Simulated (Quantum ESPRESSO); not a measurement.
# Ta(100) under a row of overlayers, part 6 of 8

Wanted: work-function changes of Ta(100) along a row of adsorbates.

Quantum ESPRESSO 7.5; plane-wave DFT, PBE, GBRV ultrasoft pseudopotentials.

So far. Step 8 (Projected density of states, F overlayer): The atomic orbitals miss 0.1 % of the occupied states; for empty states the projections can miss much more. Step 9 (Relaxing the ions, Br overlayer): The relaxation lowers the energy by 7 meV an atom. On the free atoms the largest force ends at 0.025 eV/Å.

## Step 10: SCF with pw.x, Br overlayer

The input, Br.esm.in:

```
&control
  prefix = 'Br.esm'
  outdir = './out'
  pseudo_dir = './pseudo'
  calculation = 'scf'
  tprnfor = .true.
/
&system
  ibrav = 0
  nat = 6
  ntyp = 2
  ecutwfc = 40
  ecutrho = 200
  occupations = 'smearing'
  smearing = 'mv'
  degauss = 0.02
  assume_isolated = 'esm'
  esm_bc = 'bc1'
/
&electrons
  conv_thr = 1e-07
  mixing_beta = 0.4
  electron_maxstep = 120
  mixing_mode = 'local-TF'
/
ATOMIC_SPECIES
  Ta  180.9479  ta_pbe_v1.uspp.F.UPF
  Br  79.9040  br_pbe_v1.4.uspp.F.UPF
CELL_PARAMETERS angstrom
  3.31000000000000 0.00000000000000 0.00000000000000
  0.00000000000000 3.31000000000000 0.00000000000000
  0.00000000000000 0.00000000000000 25.62000000000000
ATOMIC_POSITIONS crystal
  Ta  0.000000000000 0.000000000000 -0.163117319250
  Ta  0.500000000000 0.500000000000 -0.098519348850
  Ta  0.000000000000 0.000000000000 -0.033921378550
  Ta  0.500000000000 0.500000000000 0.030404808150
  Ta  0.000000000000 0.000000000000 0.091510935350
  Br  0.500000000000 0.500000000000 0.163117319250
K_POINTS automatic
  8 8 1 0 0 0
```

Command:

```console
$ OMP_NUM_THREADS=1 mpirun -n 4 pw.x -nk 4 -in Br.esm.in > Br.esm.out
```

What it wrote:

```text
[banner, memory and clock lines left out]
Program PWSCF v.7.5 starts
[citation notice left out]

[...]
Message from routine setup:
[...]
bravais-lattice index     =            0
     lattice parameter (alat)  =       6.2550  a.u.
     unit-cell volume          =    1894.2257 (a.u.)^3
     number of atoms/cell      =            6
     number of atomic types    =            2
     number of electrons       =        72.00
     number of Kohn-Sham states=           43
     kinetic-energy cutoff     =      40.0000  Ry
     charge density cutoff     =     200.0000  Ry
     scf convergence threshold =      1.0E-07
     mixing beta               =       0.4000
     number of iterations used =            8  local-TF  mixing
     Exchange-correlation=  SLA  PW   PBX  PBC
                           (   1   4   3   4   0   0   0)

     Effective Screening Medium Method
     Boundary Conditions: Vacuum-Slab-Vacuum
     total charge in unit cell        =   0.0000
     grid points for fit at edges     =        4

[...]
PseudoPot. # 1 for Ta read from file:
     ./pseudo/ta_pbe_v1.uspp.F.UPF
     Pseudo is Ultrasoft + core correction, Zval = 13.0
     Generated by new atomic code, or converted to UPF format
     Using radial grid of  921 points,  7 beta functions with:
                l(1) =   0
                l(2) =   0
                l(3) =   1
                l(4) =   1
                l(5) =   2
                l(6) =   2
                l(7) =   3
     Q(r) pseudized with  6 coefficients,  rinner =    1.300   1.300   1.300
                                                       1.300   1.300   1.300
                                                       1.300

     PseudoPot. # 2 for Br read from file:
     ./pseudo/br_pbe_v1.4.uspp.F.UPF
     Pseudo is Ultrasoft + core correction, Zval =  7.0
     Generated by new atomic code, or converted to UPF format
     Using radial grid of  879 points,  6 beta functions with:
                l(1) =   0
                l(2) =   0
                l(3) =   1
                l(4) =   1
                l(5) =   2
                l(6) =   2
     Q(r) pseudized with  8 coefficients,  rinner =    1.100   1.100   1.100
                                                       1.100   1.100

     atomic species   valence    mass     pseudopotential
     Ta               13.00   180.94790     Ta( 1.00)
     Br                7.00    79.90400     Br( 1.00)

      8 Sym. Ops. (no inversion) found

[...]
number of k points=    15  Marzari-Vanderbilt smearing, width (Ry)=  0.0200
[...]
Dense  grid:    90381 G-vectors     FFT dimensions: (  30,  30, 225)

     Smooth grid:    64803 G-vectors     FFT dimensions: (  25,  25, 200)

     Initial potential from superposition of free atoms

     starting charge      71.9944, renormalised to      72.0000

     negative rho (up, down):  4.685E-01 0.000E+00
     Starting wfcs are   69 randomized atomic wfcs

     per-process dynamical memory:    90.7 Mb

     Self-consistent Calculation

     iteration #  1     ecut=    40.00 Ry     beta= 0.40
     Davidson diagonalization with overlap
     ethr =  1.00E-02,  avg # of iterations =  1.1

     negative rho (up, down):  4.742E-01 0.000E+00

     total energy              =    -756.09578067 Ry
     estimated scf accuracy    <       4.76820587 Ry

     iteration #  2     ecut=    40.00 Ry     beta= 0.40
[...]
negative rho (up, down):  4.907E-01 0.000E+00

[...]
total energy              =    -755.67411924 Ry
     estimated scf accuracy    <       2.88845892 Ry

     iteration #  3     ecut=    40.00 Ry     beta= 0.40
[...]
negative rho (up, down):  4.928E-01 0.000E+00

[...]
total energy              =    -756.13059078 Ry
     estimated scf accuracy    <       1.99450200 Ry

     iteration #  4     ecut=    40.00 Ry     beta= 0.40
[...]
negative rho (up, down):  4.920E-01 0.000E+00

[...]
total energy              =    -756.23925914 Ry
     estimated scf accuracy    <       3.80955282 Ry

     iteration #  5     ecut=    40.00 Ry     beta= 0.40
[...]
negative rho (up, down):  4.842E-01 0.000E+00

[...]
total energy              =    -756.06012787 Ry
     estimated scf accuracy    <       4.47637145 Ry

     iteration #  6     ecut=    40.00 Ry     beta= 0.40
[...]
negative rho (up, down):  4.825E-01 0.000E+00

[...]
total energy              =    -755.98882378 Ry
     estimated scf accuracy    <       1.45425049 Ry

[...]
iteration # 48     ecut=    40.00 Ry     beta= 0.40
[...]
negative rho (up, down):  4.877E-01 0.000E+00

[...]
total energy              =    -756.11124252 Ry
     estimated scf accuracy    <       0.00000198 Ry

     iteration # 49     ecut=    40.00 Ry     beta= 0.40
[...]
negative rho (up, down):  4.877E-01 0.000E+00

[...]
total energy              =    -756.11126381 Ry
     estimated scf accuracy    <       0.00000059 Ry

     iteration # 50     ecut=    40.00 Ry     beta= 0.40
[...]
negative rho (up, down):  4.877E-01 0.000E+00

[...]
total energy              =    -756.11125151 Ry
     estimated scf accuracy    <       0.00000015 Ry

     iteration # 51     ecut=    40.00 Ry     beta= 0.40
[...]
negative rho (up, down):  4.877E-01 0.000E+00

[...]
End of self-consistent calculation

          k = 0.0000 0.0000 0.0000 (  8049 PWs)   bands (ev):

   -72.3742 -72.3186 -71.3760 -71.2858 -71.1934 -38.8855 -38.8445 -38.8137
   -38.8137 -38.6695 -38.6695 -38.0912 -37.9606 -37.9606 -37.8657 -37.6521
   -37.6521 -37.5022 -37.3887 -37.3887 -21.1501 -11.7571 -10.7460  -9.2320
    -7.8536  -7.7416  -7.4435  -7.2227  -7.2227  -7.0430  -5.8523  -5.4660
    -4.1118  -3.5564  -3.5560  -3.5075  -3.5073  -3.4383  -3.3423  -2.8504
    -2.8503  -2.7357  -2.1499

          k = 0.0000 0.1250 0.0000 (  8071 PWs)   bands (ev):

   -72.3727 -72.3173 -71.3710 -71.2855 -71.1964 -38.8912 -38.8520 -38.8479
   -38.8041 -38.7051 -38.6612 -38.0869 -38.0420 -37.9422 -37.8055 -37.6950
   -37.6559 -37.4688 -37.4110 -37.4098 -21.0660 -11.4631 -10.5210  -9.1058
    -8.1479  -7.6719  -7.4148  -7.3018  -7.1738  -6.8051  -5.8535  -5.3619
    -4.2696  -4.0693  -3.9916  -3.9053  -3.5583  -3.4364  -3.3025  -3.2341
    -2.2658  -2.1568  -2.0097

[...]
the Fermi energy is    -4.0318 ev

!    total energy              =    -756.11125676 Ry
     estimated scf accuracy    <       0.00000010 Ry
     smearing contrib. (-TS)   =      -0.00289565 Ry
     internal energy E=F+TS    =    -756.10836111 Ry

     The total energy is F=E-TS. E is the sum of the following terms:
     one-electron contribution =    9694.72768122 Ry
     hartree contribution      =   -4869.40261601 Ry
     xc contribution           =    -237.13926718 Ry
     ewald contribution        =   -5344.29415915 Ry

     convergence has been achieved in  51 iterations

     negative rho (up, down):  4.877E-01 0.000E+00

     Forces acting on atoms (cartesian axes, Ry/au):

     atom    1 type  1   force =     0.00000000    0.00000000    0.05049904
     atom    2 type  1   force =     0.00000000    0.00000000   -0.05553184
     atom    3 type  1   force =     0.00000000    0.00000000    0.00599065
     atom    4 type  1   force =     0.00000000    0.00000000    0.00063294
     atom    5 type  1   force =     0.00000000    0.00000000   -0.00016238
     atom    6 type  2   force =     0.00000000    0.00000000   -0.00100436

     Total force =     0.075308     Total SCF correction =     0.001733

[...]
```

It took 2.9 min on 4 MPI ranks of Intel Xeon Platinum 8559C (Emerald Rapids), shared host; peak memory 1 GiB; 11 min of CPU time.

Read from the output:

| Property | Result |
| --- | --- |
| free energy | -10287.4177 eV |
| Fermi energy | -4.032 eV |
| vacuum line at the lower end of the cell, over the Fermi level | 3.993 eV |
| vacuum line at the upper end of the cell, over the Fermi level | 4.071 eV |

The potential energy, planar mean oscillates, so the rows of the table below give means over windows of 1 Å about each position, cut where the curve ends. Its maxima inside the range that stand out by 2 % of the span (Å: eV): -2.5: -4.88, -0.9: -4.92, 0.8: -4.84, 3.3: -4.32, 4.2: 6.57. Its minima: -3.4: -6.15, -1.7: -6.18, 0.0: -6.22, 1.6: -7.03, 3.5: -5.15, 4.8: -2.61.

Electrostatic potential energy of an electron; zero at the Fermi level. Table of potential energy, planar mean by z; means over each step:

```csv
z (Å),"potential energy, planar mean (eV)"
-12,3.99
-11,3.99
-10,3.99
-9,3.99
-8,3.98
-7,3.85
-6,2.89
-5,-2.29
-4,-5.53
-3,-5.49
-2,-5.65
-1,-5.25
0,-5.82
1,-5.48
2,-6.46
3,-5.28
4,1.38
5,0.383
6,3.80
7,4.05
8,4.07
9,4.07
10,4.07
11,4.07
12,4.07
```

The covered face stands at 4.07 eV against 3.75 eV when clean.

Inside the slab this potential holds the local part of the pseudopotentials, which can be repulsive at the nuclei; only its value in the vacuum has a meaning of its own.

## Step 11: Projections on atomic orbitals, Br overlayer

The input, Br.pdos.in:

```
&projwfc
  prefix = 'Br.esm'
  outdir = './out'
  filpdos = 'Br.pdos'
  Emin = -12.032
  Emax = -0.032
  DeltaE = 0.1
  ngauss = 0
  degauss = 0.01
/
```

Command:

```console
$ OMP_NUM_THREADS=1 mpirun -n 4 projwfc.x -in Br.pdos.in > Br.pdos.out
```

What it wrote:

```text
[banner, memory and clock lines left out]
Program PROJWFC v.7.5 starts

          URL

     ./out/Br.esm.save/

     IMPORTANT: XC functional enforced from input :
     Exchange-correlation= PBE
                           (   1   4   3   4   0   0   0)
     Any further DFT definition will be discarded
     Please, verify this is what you really want

     negative rho (up, down):  4.877E-01 0.000E+00

     Gaussian broadening (read from input): ngauss,degauss=   0    0.010000

     Calling projwave ....
     one sub-group per band group will be used

     linear algebra parallelized on   4 procs

  Problem Sizes
  natomwfc =           69
  nx       =           35
  nbnd     =           43
  nkstot   =           15
  npwx     =         2104
  nkb      =          143

     Atomic states used for projection
     (read from pseudopotential files):

     state #   1: atom   1 (Ta ), wfc  1 (l=0 m= 1)
     state #   2: atom   1 (Ta ), wfc  2 (l=1 m= 1)
     state #   3: atom   1 (Ta ), wfc  2 (l=1 m= 2)
     state #   4: atom   1 (Ta ), wfc  2 (l=1 m= 3)
     state #   5: atom   1 (Ta ), wfc  3 (l=2 m= 1)
     state #   6: atom   1 (Ta ), wfc  3 (l=2 m= 2)
     state #   7: atom   1 (Ta ), wfc  3 (l=2 m= 3)
     state #   8: atom   1 (Ta ), wfc  3 (l=2 m= 4)
     state #   9: atom   1 (Ta ), wfc  3 (l=2 m= 5)
     state #  10: atom   1 (Ta ), wfc  4 (l=0 m= 1)
     state #  11: atom   1 (Ta ), wfc  5 (l=1 m= 1)
     state #  12: atom   1 (Ta ), wfc  5 (l=1 m= 2)
     state #  13: atom   1 (Ta ), wfc  5 (l=1 m= 3)
     state #  14: atom   2 (Ta ), wfc  1 (l=0 m= 1)
     state #  15: atom   2 (Ta ), wfc  2 (l=1 m= 1)
     state #  16: atom   2 (Ta ), wfc  2 (l=1 m= 2)
     state #  17: atom   2 (Ta ), wfc  2 (l=1 m= 3)
     state #  18: atom   2 (Ta ), wfc  3 (l=2 m= 1)
     state #  19: atom   2 (Ta ), wfc  3 (l=2 m= 2)
     state #  20: atom   2 (Ta ), wfc  3 (l=2 m= 3)
     state #  21: atom   2 (Ta ), wfc  3 (l=2 m= 4)
     state #  22: atom   2 (Ta ), wfc  3 (l=2 m= 5)
     state #  23: atom   2 (Ta ), wfc  4 (l=0 m= 1)
     state #  24: atom   2 (Ta ), wfc  5 (l=1 m= 1)
     state #  25: atom   2 (Ta ), wfc  5 (l=1 m= 2)
     state #  26: atom   2 (Ta ), wfc  5 (l=1 m= 3)
     state #  27: atom   3 (Ta ), wfc  1 (l=0 m= 1)
     state #  28: atom   3 (Ta ), wfc  2 (l=1 m= 1)
     state #  29: atom   3 (Ta ), wfc  2 (l=1 m= 2)
     state #  30: atom   3 (Ta ), wfc  2 (l=1 m= 3)
     state #  31: atom   3 (Ta ), wfc  3 (l=2 m= 1)
     state #  32: atom   3 (Ta ), wfc  3 (l=2 m= 2)
     state #  33: atom   3 (Ta ), wfc  3 (l=2 m= 3)
     state #  34: atom   3 (Ta ), wfc  3 (l=2 m= 4)
     state #  35: atom   3 (Ta ), wfc  3 (l=2 m= 5)
     state #  36: atom   3 (Ta ), wfc  4 (l=0 m= 1)
     state #  37: atom   3 (Ta ), wfc  5 (l=1 m= 1)
     state #  38: atom   3 (Ta ), wfc  5 (l=1 m= 2)
     state #  39: atom   3 (Ta ), wfc  5 (l=1 m= 3)
     state #  40: atom   4 (Ta ), wfc  1 (l=0 m= 1)
     state #  41: atom   4 (Ta ), wfc  2 (l=1 m= 1)
     state #  42: atom   4 (Ta ), wfc  2 (l=1 m= 2)
     state #  43: atom   4 (Ta ), wfc  2 (l=1 m= 3)
     state #  44: atom   4 (Ta ), wfc  3 (l=2 m= 1)
     state #  45: atom   4 (Ta ), wfc  3 (l=2 m= 2)
     state #  46: atom   4 (Ta ), wfc  3 (l=2 m= 3)
     state #  47: atom   4 (Ta ), wfc  3 (l=2 m= 4)
     state #  48: atom   4 (Ta ), wfc  3 (l=2 m= 5)
     state #  49: atom   4 (Ta ), wfc  4 (l=0 m= 1)
     state #  50: atom   4 (Ta ), wfc  5 (l=1 m= 1)
     state #  51: atom   4 (Ta ), wfc  5 (l=1 m= 2)
     state #  52: atom   4 (Ta ), wfc  5 (l=1 m= 3)
     state #  53: atom   5 (Ta ), wfc  1 (l=0 m= 1)
     state #  54: atom   5 (Ta ), wfc  2 (l=1 m= 1)
     state #  55: atom   5 (Ta ), wfc  2 (l=1 m= 2)
     state #  56: atom   5 (Ta ), wfc  2 (l=1 m= 3)
     state #  57: atom   5 (Ta ), wfc  3 (l=2 m= 1)
     state #  58: atom   5 (Ta ), wfc  3 (l=2 m= 2)
     state #  59: atom   5 (Ta ), wfc  3 (l=2 m= 3)
     state #  60: atom   5 (Ta ), wfc  3 (l=2 m= 4)
     state #  61: atom   5 (Ta ), wfc  3 (l=2 m= 5)
     state #  62: atom   5 (Ta ), wfc  4 (l=0 m= 1)
     state #  63: atom   5 (Ta ), wfc  5 (l=1 m= 1)
     state #  64: atom   5 (Ta ), wfc  5 (l=1 m= 2)
     state #  65: atom   5 (Ta ), wfc  5 (l=1 m= 3)
     state #  66: atom   6 (Br ), wfc  1 (l=0 m= 1)
     state #  67: atom   6 (Br ), wfc  2 (l=1 m= 1)
     state #  68: atom   6 (Br ), wfc  2 (l=1 m= 2)
     state #  69: atom   6 (Br ), wfc  2 (l=1 m= 3)

[... projections of each state ...]
Lowdin Charges:

     Atom #   1: total charge =  12.8799, s =  2.4373,
     Atom #   1: total charge =  12.8799, p =  6.7994, pz=  2.1950, px=  2.3022, py=  2.3022,
     Atom #   1: total charge =  12.8799, d =  3.6433, dz2=  0.7577, dxz=  0.7032, dyz=  0.7032, dx2-y2=  0.7317, dxy=  0.7473,
     Atom #   2: total charge =  13.1047, s =  2.2968,
     Atom #   2: total charge =  13.1047, p =  6.9989, pz=  2.3520, px=  2.3235, py=  2.3235,
     Atom #   2: total charge =  13.1047, d =  3.8090, dz2=  0.6602, dxz=  0.8553, dyz=  0.8553, dx2-y2=  0.6167, dxy=  0.8215,
     Atom #   3: total charge =  12.9734, s =  2.2770,
     Atom #   3: total charge =  12.9734, p =  6.9008, pz=  2.3157, px=  2.2925, py=  2.2925,
     Atom #   3: total charge =  12.9734, d =  3.7956, dz2=  0.6178, dxz=  0.8231, dyz=  0.8231, dx2-y2=  0.7172, dxy=  0.8144,
     Atom #   4: total charge =  13.0886, s =  2.2934,
     Atom #   4: total charge =  13.0886, p =  6.9294, pz=  2.2828, px=  2.3233, py=  2.3233,
     Atom #   4: total charge =  13.0886, d =  3.8659, dz2=  0.6306, dxz=  0.8700, dyz=  0.8700, dx2-y2=  0.6150, dxy=  0.8802,
     Atom #   5: total charge =  13.0823, s =  2.3655,
     Atom #   5: total charge =  13.0823, p =  6.9259, pz=  2.3094, px=  2.3082, py=  2.3082,
     Atom #   5: total charge =  13.0823, d =  3.7909, dz2=  0.8490, dxz=  0.7238, dyz=  0.7238, dx2-y2=  0.7467, dxy=  0.7475,
     Atom #   6: total charge =   6.7918, s =  1.7615,
     Atom #   6: total charge =   6.7918, p =  5.0303, pz=  1.6962, px=  1.6671, py=  1.6671,
     Atom #   6: total charge =   6.7918, d =  0.0000, dz2=  0.0000, dxz=  0.0000, dyz=  0.0000, dx2-y2=  0.0000, dxy=  0.0000,
     Spilling Parameter:   0.0011

Note: The following floating-point exceptions are signalling: IEEE_DIVIDE_BY_ZERO IEEE_UNDERFLOW_FLAG IEEE_DENORMAL
Note: The following floating-point exceptions are signalling: IEEE_DIVIDE_BY_ZERO IEEE_UNDERFLOW_FLAG IEEE_DENORMAL
Note: The following floating-point exceptions are signalling: IEEE_DIVIDE_BY_ZERO IEEE_UNDERFLOW_FLAG IEEE_DENORMAL
Note: The following floating-point exceptions are signalling: IEEE_DIVIDE_BY_ZERO IEEE_UNDERFLOW_FLAG IEEE_DENORMAL
```

Run time: 2.3 s. Hardware: 4 MPI ranks; peak memory 0.29 GiB; 8.2 s of CPU time.

This step gave:

```
spilling of the projection : 0.0011
```

Projected DOS an atom over height of the atomic layer and energy from the Fermi level. Columns are the atomic layers from the bottom up.

Ten even steps from '_' (0.01 states/eV) to '@' (2.64 states/eV), each cell a mean:
```
##......**__
@@--::::**__
**----==**..
++--------__
++==++====__
**++##++==__
**++++**==__
----::--::__
::::::----__
--==--==--::
--==--::::--
..::::::..--
..::::::..::
........____
__........++
______..::@@
__________::
________..--
________..==
__________..
____________
____________
```
Columns: height of the atomic layer (Å) from -4.18 to 4.18 (not evenly spaced); rows upwards: energy from the Fermi level (eV) from -8.00 to 1.10.

The atomic orbitals miss 0.1 % of the occupied states; for empty states the projections can miss much more.

(Part 6 of 8 ends here.)

[Logs are printed without paths, hosts, clocks, repeated set-up lines and the standing remarks that a program may print on its own settings, such as how far it seeks lower states.]

[Hosts, paths, dates, database ids (printed as entryN), source tags and the programs' standing remarks are cut or masked in the printed files.]

[Maps of the electrostatic potential energy from the unnamed code leave out the sawtooth potential of an applied field or a dipole correction, so their vacuum need not be flat; planar profiles and work functions include it.]
